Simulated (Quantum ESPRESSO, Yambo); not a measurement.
AlN (honeycomb monolayer), treated twice.

The cell holds 2 atoms: 1 Al and 1 N. Its edges and angles: a = 3.127 Å, b = 3.127 Å, c = 14.000 Å, α = 90.0°, β = 90.0°, γ = 120.0°. Vacuum lies along c.

```xyz
2
Lattice="3.1274 0.0000 0.0000 -1.5637 2.7084 0.0000 0.0000 0.0000 14.0000" Properties=species:S:1:pos:R:3
Al    0.0000    1.8056    7.0000
N     1.5637    0.9028    7.0000
```

The structure was relaxed with PBE. The runs that relaxed it are not among those shown.

The first (Yambo, G0W0 on PBE, norm-conserving files, 9×9×1 mesh, 148 bands, screening to 176.9 eV, Godby-Needs plasmon pole) moved the gap on the mesh from 2.91 eV to 5.21 eV.

**Question.** What gap does the second give (Yambo, one-shot Hartree-Fock on PBE, norm-conserving files, 9×9×1 mesh, 148 bands, static)?

9.98 eV, that is +4.77 eV from the first. Without screening, exchange opens the gap far too much.

Wall times in the study that this comes from, which may hold more runs than are used here (AlN, 2 atoms, cutoff 72 Ry), all on 4 MPI ranks of Arm Neoverse V1, shared host:

| program | run | level | k-mesh | bands | wall time |
| --- | --- | --- | --- | --- | --- |
| Quantum ESPRESSO's pw.x | SCF | PBE | 12×12×1 | – | 7.7 s |
| Quantum ESPRESSO's pw.x | states at fixed density | PBE | 9×9×1 | 314 | 89 s |

Each time is that of one step. Some steps read the files of earlier runs, which need not all be listed here.

[Paths, hosts, dates, memory and timing lines, banners, echoed tables and standing remarks are left out of the program output.]

[Logs are printed without paths, hosts, clocks, repeated set-up lines and the standing remarks that a program may print on its own settings, such as how far it seeks lower states.]

[Runs of the session that timed out or met a known fault of the program may be left out.]

[Hosts, paths, dates, database ids (printed as entryN), source tags and the programs' standing remarks are cut or masked in the printed files.]

[This study's Quantum ESPRESSO runs used version 7.5.]
